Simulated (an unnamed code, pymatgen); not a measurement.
## Indexing a powder pattern

The list is the powder pattern of one crystalline phase, taken with neutrons of λ = 1.594 Å (absorption by Ir left out). Its formula is CaFeHIr. Its calculated density is 7.93 g/cm³.

Calculated pattern (pymatgen): kinematic powder neutron diffraction, constant wavelength, bound coherent scattering lengths of natural elements, Lorentz factor 1/(sin² θ cos θ), nuclear scattering alone, isotropic B of 0.39 Å² (Ir), 0.51 Å² (Fe), 0.77 Å² (Ca) and 1.06 Å² (H). In this Laue class inequivalent planes fall at the same angle; a line is named by one strong member, which may differ between radiations. Listed are lines of intensity 1 or more between 10° and 75°.

2θ in degrees (relative intensity): 20.159 (57), 27.170 (9.2), 34.066 (100), 40.979 (26), 48.012 (46), 49.864 (24), 52.576 (56), 56.039 (2.5), 60.174 (35), 63.344 (2.0), 64.918 (68), 70.227 (23), 71.725 (13)

**Task.** Index the lines, give the cell and say what the absences tell of the space group.

The lines index on hexagonal axes, where 1/d² = 4(h² + hk + k²)/(3a²) + l²/c². Least squares over the listed lines gives 4/(3a²) = 0.086856 and 1/c² = 0.048223 Å⁻².

| 2θ (°) | 1/d² obs | hkl | 1/d² calc |
| --- | --- | --- | --- |
| 20.159 | 0.04822 | 001 | 0.04822 |
| 27.170 | 0.08686 | 100 | 0.08686 |
| 34.066 | 0.13508 | 101 | 0.13508 |
| 40.979 | 0.19289 | 002 | 0.19289 |
| 48.012 | 0.26056 | 110 | 0.26057 |
| 49.864 | 0.27975 | 012 | 0.27975 |
| 52.576 | 0.30879 | 111 | 0.30879 |
| 56.039 | 0.34742 | 200 | 0.34742 |
| 60.174 | 0.39564 | 201 | 0.39564 |
| 63.344 | 0.43400 | 003 | 0.43400 |
| 64.918 | 0.45346 | 112 | 0.45346 |
| 70.227 | 0.52086 | 013 | 0.52086 |
| 71.725 | 0.54031 | 202 | 0.54031 |

Cell: a = 3.9181 Å, c = 4.5538 Å; volume 60.5 Å³.

In the true structure no condition holds for general hkl: the lattice is primitive. The space group sets no further condition on zones or rows. Absences alone leave P3, P-3, P312, P321, P3m1, P31m, P-31m, P-3m1, P6, P-6, P6/m, P622, P6mm, P-6m2, P-62m and P6/mmm; intensities must choose among them.

Z = ρV/(1.6605 M) = 7.93 × 60.5/(1.6605 × 289.15) = 1.00, so Z = 1.

The pattern was computed from this structure, CaFeHIr, P3m1 (no. 156):

| site | atom | x | y | z |
| --- | --- | --- | --- | --- |
| 1a | Ir | 0 | 0 | 0.5112 |
| 1b | Fe | 1/3 | 2/3 | 0.5753 |
| 1c | Ca | 2/3 | 1/3 | 0.0367 |
| 1b | H | 1/3 | 2/3 | 0.9119 |

The structure is made up (other elements in a known structure type) and was relaxed with DFT (PBEsol) in that symmetry; it need not be stable.

Run times and hardware (CaFeHIr), all on 4 threads of Arm Neoverse V2, shared host:

| program | run | level | atoms | k-mesh | cutoff | wall time |
| --- | --- | --- | --- | --- | --- | --- |
| pymatgen | neutron powder pattern | – | – | – | – | 1.1 s |
| unnamed code | cell relaxation | PBEsol, spin-polarised | 4 | 8×8×6 | 420 eV | 40 s |

[A formula made up here can match a known compound.]
